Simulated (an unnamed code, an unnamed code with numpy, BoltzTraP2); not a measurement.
# RbLiH2 (invented, started as alpha-NaFeO2): Seebeck coefficient, 600 K against p-type doping, fitted and tested on a withheld row

System: RbLiH2 (invented, started as alpha-NaFeO2), 1 Li, 1 Rb and 2 H in the cell, space group R-3m. Cell as run: a = 6.367, b = 6.367, c = 6.367 Å, angles 31.9, 31.9, 31.9°, 4 atoms. From the study “Band extrema and thermoelectric coefficients of RbLiH2 (invented, started as alpha-NaFeO2)”.

Method: DFT PBEsol, scalar-relativistic, plane waves, PAW (unnamed code). Settings shared by all rows: cutoff 420 eV. A second conduction valley lies only 0.016 eV higher, about kT at 300 K or less and within the error of the functional, so it shares the electrons and the place of the minimum is not settled. Semilocal functionals usually give gaps that are too small, and light masses that are too light along with them. Spin–orbit coupling is left out, which can shift and split bands of the heavier elements. The structure was built on a prototype and is not known to exist; its stability against other structures was not tested.

Boltzmann transport in rigid bands with a constant relaxation time, without phonon drag. Mean of the diagonal.

Results; the value marked ? is withheld:

```csv
p-type doping (cm⁻³),"Seebeck coefficient, 600 K (μV/K)"
1.000e17,?
1.000e18,728.4
3.000e18,633.8
1.000e19,530.2
3.000e19,435.8
1.000e20,333.2
3.000e20,241.8
1.000e21,149.8
```

Fit the rows given and predict the Seebeck coefficient, 600 K at p-type doping = 1.000e17 cm⁻³.

**Law.** For a non-degenerate semiconductor the Seebeck coefficient moves by (k/e) ln 10 = 198 μV/K for each decade of carriers, a straight line in log10 n. Only rows with |S| over 200 μV/K (a picked bound, near the onset of degeneracy) and past any maximum of |S| are used. In symbols, S = c0 + c1 log10 n, with Seebeck coefficient, 600 K in μV/K.

**Fit.** Least squares on 6 rows: the means are 19.2385 for log10 n and 483.867 for the value; the sums about the means are Sxx = 4.34129 and Sxy = -854.075. So c1 = Sxy/Sxx = -196.733 and c0 = 483.867 − c1 × 19.2385 = 4268.71.

```csv
p-type doping (cm⁻³),log10 n,computed,fit,computed − fit
1.000e18,18,728.4,727.52,0.88
3.000e18,18.477,633.8,633.67,0.13
1.000e19,19,530.2,530.78,-0.58
3.000e19,19.477,435.8,436.94,-1.14
1.000e20,20,333.2,334.05,-0.85
3.000e20,20.477,241.8,240.21,1.59
```

The slope is -197 μV/K a decade, 99 % of the non-degenerate 198.

**Prediction.** At p-type doping = 1.000e17 cm⁻³, log10 n = 17, so the law predicts 924.25 μV/K. The computed value is 926.8 μV/K, 2.55 above the prediction (0.3 % of it). The row lies beyond the fitted rows, so this is an extrapolation. The miss is 2.6 times the rms residual of the fit, 0.97.

Measured cost of this study's runs, whether or not they are used above (unnamed code, PBEsol, RbLiH2, 4 atoms, cutoff 420 eV), all on 2 threads of Arm Neoverse N1, shared host:

| run | k-mesh | dense mesh | runs | wall time |
| --- | --- | --- | --- | --- |
| SCF | 6×6×6 | – | 1 | 2.7 s |
| cell relaxation | 6×6×6 | – | 1 | 14 s |
| cell relaxation | 9×9×9 | – | 2 | 10 to 28 s each |
| SCF, dense-mesh levels and bands, from a saved state | 9×9×9 | 15×15×15 | 1 | 17 s |
| SCF and states at listed k-points, from a saved state | 9×9×9 | – | 3 | 6.5 to 11 s each |

[Launcher and loader lines and one remark on files are left out of these logs.]

[Logs are printed without paths, hosts, clocks, repeated set-up lines and the standing remarks that a program may print on its own settings, such as how far it seeks lower states.]

[Hosts, paths, dates, database ids (printed as entryN), source tags and the programs' standing remarks are cut or masked in the printed files.]
